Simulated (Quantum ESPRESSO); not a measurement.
# SrTiO3(001), SrO on both faces: a series in the number of cells, part 11 of 16

Aim: how the results for SrTiO3(001), SrO on both faces change with the number of cells.

Quantum ESPRESSO 7.5; plane-wave DFT, PBE, GBRV ultrasoft pseudopotentials.

So far. Step 17 (Relaxing the ions, 3 cells): The relaxation lowers the energy by 22 meV an atom.

### Step 20. Relaxing the ions, 3 cells: field 0.1 V/Å

Contents of m2.r1.in:

```
&control
  prefix = 'm2.r1'
  outdir = './out'
  pseudo_dir = './pseudo'
  nstep = 90
  forc_conv_thr = 6e-05
  calculation = 'relax'
  tefield = .true.
  dipfield = .true.
  etot_conv_thr = 1e-07
/
&system
  ibrav = 0
  nat = 17
  ntyp = 3
  ecutwfc = 40
  ecutrho = 200
  occupations = 'fixed'
  edir = 3
  emaxpos = 0.97
  eopreg = 0.04
  eamp = 0.00194469
/
&electrons
  conv_thr = 1e-10
  mixing_beta = 0.4
  electron_maxstep = 120
/
&ions
/
ATOMIC_SPECIES
  Sr  87.6200  sr_pbe_v1.uspp.F.UPF
  O   15.9990  o_pbe_v1.2.uspp.F.UPF
  Ti  47.8670  ti_pbe_v1.4.uspp.F.UPF
CELL_PARAMETERS angstrom
  3.93683456500000 0.00000000000000 0.00000000000000
  0.00000000000000 3.93683456500000 0.00000000000000
  0.00000000000000 0.00000000000000 27.79764913662436
ATOMIC_POSITIONS crystal
  Sr  0.000000000000 0.000000000000 0.294889790200
  O   0.500000000000 0.500000000000 0.286897072300
  Ti  0.500000000000 0.500000000000 0.355878799800
  O   0.500000000000 0.000000000000 0.357503228200
  O   0.000000000000 0.500000000000 0.357503228200
  Sr  0.000000000000 0.000000000000 0.430775323500
  O   0.500000000000 0.500000000000 0.429132416500
  Ti  0.500000000000 0.500000000000 0.500000000000
  O   0.500000000000 0.000000000000 0.500000000000
  O   0.000000000000 0.500000000000 0.500000000000
  Sr  0.000000000000 0.000000000000 0.569224676500
  O   0.500000000000 0.500000000000 0.570867583500
  Ti  0.500000000000 0.500000000000 0.644121200200
  O   0.500000000000 0.000000000000 0.642496771800
  O   0.000000000000 0.500000000000 0.642496771800
  Sr  0.000000000000 0.000000000000 0.705110209800
  O   0.500000000000 0.500000000000 0.713102927700
K_POINTS automatic
  4 4 1 0 0 0
```

Started as:

```console
OMP_NUM_THREADS=1 mpirun -n 8 pw.x -nk 1 -in m2.r1.in > m2.r1.out
```

Log:

```text
[banner, memory and clock lines left out]
Program PWSCF v.7.5 starts
[...]
number of electrons       =       136.00
     number of Kohn-Sham states=           68
     kinetic-energy cutoff     =      40.0000  Ry
     charge density cutoff     =     200.0000  Ry
[...]
number of k points=    10
[...]
Dense  grid:   138929 G-vectors     FFT dimensions: (  36,  36, 240)
[...]
negative rho (up, down):  2.630E-01 0.000E+00
[...]
Starting wfcs are  122 randomized atomic wfcs
[...]
negative rho (up, down):  2.595E-01 0.000E+00
[...]
estimated scf accuracy    <      16.13026198 Ry
[...]
negative rho (up, down):  2.571E-01 0.000E+00
[...]
estimated scf accuracy    <   14094.48460192 Ry
[...]
negative rho (up, down):  2.549E-01 0.000E+00
[...]
estimated scf accuracy    <    3005.46274441 Ry
[...]
negative rho (up, down):  2.550E-01 0.000E+00
[...]
estimated scf accuracy    <      37.63844154 Ry
[...]
negative rho (up, down):  2.564E-01 0.000E+00
[...]
estimated scf accuracy    <       2.46688225 Ry
[...]
negative rho (up, down):  2.590E-01 0.000E+00
[...]
estimated scf accuracy    <       1.09775659 Ry
[...]
negative rho (up, down):  2.591E-01 0.000E+00
[...]
estimated scf accuracy    <       5.57849226 Ry
[...]
negative rho (up, down):  2.600E-01 0.000E+00
[...]
estimated scf accuracy    <       3.28880449 Ry
[...]
negative rho (up, down):  2.613E-01 0.000E+00
[...]
estimated scf accuracy    <       1.44357126 Ry
[...]
negative rho (up, down):  2.618E-01 0.000E+00
[...]
estimated scf accuracy    <       0.68461248 Ry
[...]
negative rho (up, down):  2.665E-01 0.000E+00
[...]
estimated scf accuracy    <       0.58090893 Ry
[...]
negative rho (up, down):  2.668E-01 0.000E+00
[...]
estimated scf accuracy    <      59.90270657 Ry
[...]
negative rho (up, down):  2.653E-01 0.000E+00
[...]
estimated scf accuracy    <       6.63532210 Ry
[...]
negative rho (up, down):  2.653E-01 0.000E+00
[...]
estimated scf accuracy    <       1.79457376 Ry
[...]
negative rho (up, down):  2.655E-01 0.000E+00
[...]
estimated scf accuracy    <       0.03298002 Ry
[...]
negative rho (up, down):  2.648E-01 0.000E+00
[...]
estimated scf accuracy    <       0.01302255 Ry
[...]
negative rho (up, down):  2.650E-01 0.000E+00
[...]
estimated scf accuracy    <       0.00417943 Ry
[...]
negative rho (up, down):  2.668E-01 0.000E+00
[...]
estimated scf accuracy    <       0.00148472 Ry
[...]
negative rho (up, down):  2.675E-01 0.000E+00
[...]
estimated scf accuracy    <       0.00029593 Ry
[...]
negative rho (up, down):  2.677E-01 0.000E+00
[...]
estimated scf accuracy    <       0.00005432 Ry
[...]
negative rho (up, down):  2.678E-01 0.000E+00
[...]
estimated scf accuracy    <       0.00001986 Ry
[...]
negative rho (up, down):  2.678E-01 0.000E+00
[...]
estimated scf accuracy    <       0.00000870 Ry
[...]
negative rho (up, down):  2.678E-01 0.000E+00
[...]
estimated scf accuracy    <       0.00000300 Ry
[...]
negative rho (up, down):  2.678E-01 0.000E+00
[...]
estimated scf accuracy    <       0.00000051 Ry
[...]
negative rho (up, down):  2.678E-01 0.000E+00
[...]
estimated scf accuracy    <       0.00000067 Ry
[...]
negative rho (up, down):  2.678E-01 0.000E+00
[...]
estimated scf accuracy    <       0.00000019 Ry
[...]
negative rho (up, down):  2.678E-01 0.000E+00
[...]
estimated scf accuracy    <       0.00000008 Ry
[...]
negative rho (up, down):  2.678E-01 0.000E+00
[...]
estimated scf accuracy    <          2.8E-09 Ry
[...]
negative rho (up, down):  2.678E-01 0.000E+00
[...]
estimated scf accuracy    <       0.00000001 Ry
[...]
negative rho (up, down):  2.678E-01 0.000E+00
[...]
estimated scf accuracy    <          1.5E-09 Ry
[...]
negative rho (up, down):  2.678E-01 0.000E+00
[...]
estimated scf accuracy    <          5.7E-10 Ry
[...]
negative rho (up, down):  2.678E-01 0.000E+00
[...]
highest occupied level (ev):     2.9760
!    total energy              =    -963.67291697 Ry
     estimated scf accuracy    <          3.8E-11 Ry
[...]
one-electron contribution =  -10404.99526731 Ry
     hartree contribution      =    5243.59818198 Ry
     xc contribution           =    -200.87334567 Ry
     ewald contribution        =    4398.59811024 Ry
     electric field correction =      -0.00059621 Ry
     convergence has been achieved in  32 iterations
     negative rho (up, down):  2.678E-01 0.000E+00
[...]
Total force =     0.011132     Total SCF correction =     0.000024
[...]
negative rho (up, down):  2.678E-01 0.000E+00
[...]
negative rho (up, down):  2.678E-01 0.000E+00
[...]
estimated scf accuracy    <       0.00009957 Ry
[...]
negative rho (up, down):  2.678E-01 0.000E+00
[...]
estimated scf accuracy    <       0.00015999 Ry
[...]
negative rho (up, down):  2.678E-01 0.000E+00
[...]
estimated scf accuracy    <       0.00000206 Ry
[...]
negative rho (up, down):  2.678E-01 0.000E+00
[...]
estimated scf accuracy    <       0.00000092 Ry
[...]
negative rho (up, down):  2.678E-01 0.000E+00
[...]
estimated scf accuracy    <       0.00000021 Ry
[...]
negative rho (up, down):  2.678E-01 0.000E+00
[...]
estimated scf accuracy    <       0.00000003 Ry
[...]
negative rho (up, down):  2.678E-01 0.000E+00
[...]
estimated scf accuracy    <          9.8E-09 Ry
[...]
negative rho (up, down):  2.678E-01 0.000E+00
[...]
estimated scf accuracy    <          3.1E-09 Ry
[...]
negative rho (up, down):  2.678E-01 0.000E+00
[...]
estimated scf accuracy    <          2.5E-10 Ry
[...]
negative rho (up, down):  2.678E-01 0.000E+00
[...]
highest occupied level (ev):     2.9740
!    total energy              =    -963.67298679 Ry
     estimated scf accuracy    <          6.6E-11 Ry
[...]
one-electron contribution =  -10404.98874895 Ry
     hartree contribution      =    5243.59543776 Ry
     xc contribution           =    -200.87341946 Ry
     ewald contribution        =    4398.59440563 Ry
     electric field correction =      -0.00066177 Ry
     convergence has been achieved in  10 iterations
     negative rho (up, down):  2.678E-01 0.000E+00
[...]
Total force =     0.001870     Total SCF correction =     0.000024
[...]
negative rho (up, down):  2.678E-01 0.000E+00
[...]
negative rho (up, down):  2.678E-01 0.000E+00
[...]
estimated scf accuracy    <       0.00000261 Ry
[...]
negative rho (up, down):  2.678E-01 0.000E+00
[...]
estimated scf accuracy    <       0.00000423 Ry
[...]
negative rho (up, down):  2.678E-01 0.000E+00
[...]
estimated scf accuracy    <       0.00000007 Ry
[...]
negative rho (up, down):  2.678E-01 0.000E+00
[...]
estimated scf accuracy    <       0.00000002 Ry
[...]
negative rho (up, down):  2.678E-01 0.000E+00
[...]
estimated scf accuracy    <          3.9E-09 Ry
[...]
negative rho (up, down):  2.678E-01 0.000E+00
[...]
estimated scf accuracy    <          8.0E-10 Ry
[...]
negative rho (up, down):  2.678E-01 0.000E+00
[...]
estimated scf accuracy    <          2.0E-10 Ry
[...]
negative rho (up, down):  2.678E-01 0.000E+00
[...]
estimated scf accuracy    <          3.7E-11 Ry
[...]
negative rho (up, down):  2.678E-01 0.000E+00
[...]
highest occupied level (ev):     2.9737
!    total energy              =    -963.67298961 Ry
     estimated scf accuracy    <          3.2E-12 Ry
[...]
one-electron contribution =  -10404.97572182 Ry
     hartree contribution      =    5243.58891598 Ry
     xc contribution           =    -200.87341211 Ry
     ewald contribution        =    4398.58789979 Ry
     electric field correction =      -0.00067145 Ry
     convergence has been achieved in   9 iterations
     negative rho (up, down):  2.678E-01 0.000E+00
[...]
Total force =     0.001025     Total SCF correction =     0.000009
[...]
negative rho (up, down):  2.678E-01 0.000E+00
[...]
negative rho (up, down):  2.678E-01 0.000E+00
[...]
estimated scf accuracy    <       0.00000101 Ry
[...]
negative rho (up, down):  2.678E-01 0.000E+00
[...]
estimated scf accuracy    <       0.00000170 Ry
[...]
negative rho (up, down):  2.678E-01 0.000E+00
[...]
estimated scf accuracy    <       0.00000004 Ry
[...]
negative rho (up, down):  2.678E-01 0.000E+00
[...]
estimated scf accuracy    <          9.0E-09 Ry
[...]
negative rho (up, down):  2.678E-01 0.000E+00
[...]
estimated scf accuracy    <          3.3E-09 Ry
[...]
negative rho (up, down):  2.678E-01 0.000E+00
[...]
estimated scf accuracy    <          3.2E-10 Ry
[...]
negative rho (up, down):  2.678E-01 0.000E+00
[...]
estimated scf accuracy    <          1.6E-10 Ry
[...]
negative rho (up, down):  2.678E-01 0.000E+00
[...]
estimated scf accuracy    <          2.0E-11 Ry
[...]
negative rho (up, down):  2.678E-01 0.000E+00
[...]
highest occupied level (ev):     2.9735
!    total energy              =    -963.67299105 Ry
     estimated scf accuracy    <          3.4E-12 Ry
[...]
one-electron contribution =  -10404.95368665 Ry
     hartree contribution      =    5243.57780694 Ry
     xc contribution           =    -200.87337863 Ry
     ewald contribution        =    4398.57694267 Ry
     electric field correction =      -0.00067539 Ry
     convergence has been achieved in   9 iterations
     negative rho (up, down):  2.678E-01 0.000E+00
[...]
Total force =     0.000831     Total SCF correction =     0.000006
[...]
negative rho (up, down):  2.678E-01 0.000E+00
[...]
negative rho (up, down):  2.678E-01 0.000E+00
[...]
estimated scf accuracy    <       0.00000090 Ry
[...]
negative rho (up, down):  2.678E-01 0.000E+00
[...]
estimated scf accuracy    <       0.00000140 Ry
[...]
negative rho (up, down):  2.678E-01 0.000E+00
[...]
estimated scf accuracy    <       0.00000004 Ry
[...]
negative rho (up, down):  2.678E-01 0.000E+00
[...]
estimated scf accuracy    <       0.00000001 Ry
[...]
negative rho (up, down):  2.678E-01 0.000E+00
[...]
estimated scf accuracy    <          2.4E-09 Ry
[...]
negative rho (up, down):  2.678E-01 0.000E+00
[...]
estimated scf accuracy    <          6.1E-10 Ry
[...]
negative rho (up, down):  2.678E-01 0.000E+00
[...]
estimated scf accuracy    <          9.3E-11 Ry
[...]
negative rho (up, down):  2.678E-01 0.000E+00
[...]
estimated scf accuracy    <          2.4E-11 Ry
[...]
negative rho (up, down):  2.678E-01 0.000E+00
[...]
highest occupied level (ev):     2.9735
!    total energy              =    -963.67299209 Ry
     estimated scf accuracy    <          5.4E-12 Ry
[...]
one-electron contribution =  -10404.91731684 Ry
     hartree contribution      =    5243.55973713 Ry
     xc contribution           =    -200.87332691 Ry
     ewald contribution        =    4398.55859104 Ry
     electric field correction =      -0.00067651 Ry
     convergence has been achieved in   9 iterations
     negative rho (up, down):  2.678E-01 0.000E+00
[...]
Total force =     0.000583     Total SCF correction =     0.000005
[...]
negative rho (up, down):  2.678E-01 0.000E+00
[...]
negative rho (up, down):  2.678E-01 0.000E+00
[...]
estimated scf accuracy    <       0.00000022 Ry
[...]
negative rho (up, down):  2.678E-01 0.000E+00
[...]
estimated scf accuracy    <       0.00000023 Ry
[...]
negative rho (up, down):  2.678E-01 0.000E+00
[...]
estimated scf accuracy    <       0.00000001 Ry
[...]
negative rho (up, down):  2.678E-01 0.000E+00
[...]
estimated scf accuracy    <          4.4E-09 Ry
[...]
negative rho (up, down):  2.678E-01 0.000E+00
[...]
estimated scf accuracy    <          5.5E-10 Ry
[...]
negative rho (up, down):  2.678E-01 0.000E+00
[...]
estimated scf accuracy    <          4.3E-10 Ry
[...]
negative rho (up, down):  2.678E-01 0.000E+00
[...]
estimated scf accuracy    <          1.8E-10 Ry
[...]
negative rho (up, down):  2.678E-01 0.000E+00
[...]
estimated scf accuracy    <          4.6E-11 Ry
[...]
negative rho (up, down):  2.678E-01 0.000E+00
[...]
estimated scf accuracy    <          1.9E-11 Ry
[...]
negative rho (up, down):  2.678E-01 0.000E+00
[...]
estimated scf accuracy    <          5.9E-12 Ry
[...]
negative rho (up, down):  2.678E-01 0.000E+00
[...]
Computed dipole along edir(3) :
        Dipole                0.2352 Ry au,          0.5977 Debye
        Dipole field          0.0010 Ry au,
        E field amplitude [Ha a.u.]:  1.9447E-03
        Potential amp.        0.0936 Ry
        Total length         50.4287 bohr
[...]
```

Elapsed: 11 min, on 8 MPI ranks of Arm Neoverse N1, shared host; peak memory 1.3 GiB.

No atom moved by 0.005 Å in the relaxation.

Read from the output:

```
free energy                    : -13111.4390 eV
dipole along the normal        : 0.1242 e·Å
valence top, on the run's zero : 2.974 eV
```

(Part 11 of 16 ends here.)

[Logs are printed without paths, hosts, clocks, repeated set-up lines and the standing remarks that a program may print on its own settings, such as how far it seeks lower states.]

[Hosts, paths, dates, database ids (printed as entryN), source tags and the programs' standing remarks are cut or masked in the printed files.]

[Maps of the electrostatic potential energy from the unnamed code leave out the sawtooth potential of an applied field or a dipole correction, so their vacuum need not be flat; planar profiles and work functions include it.]
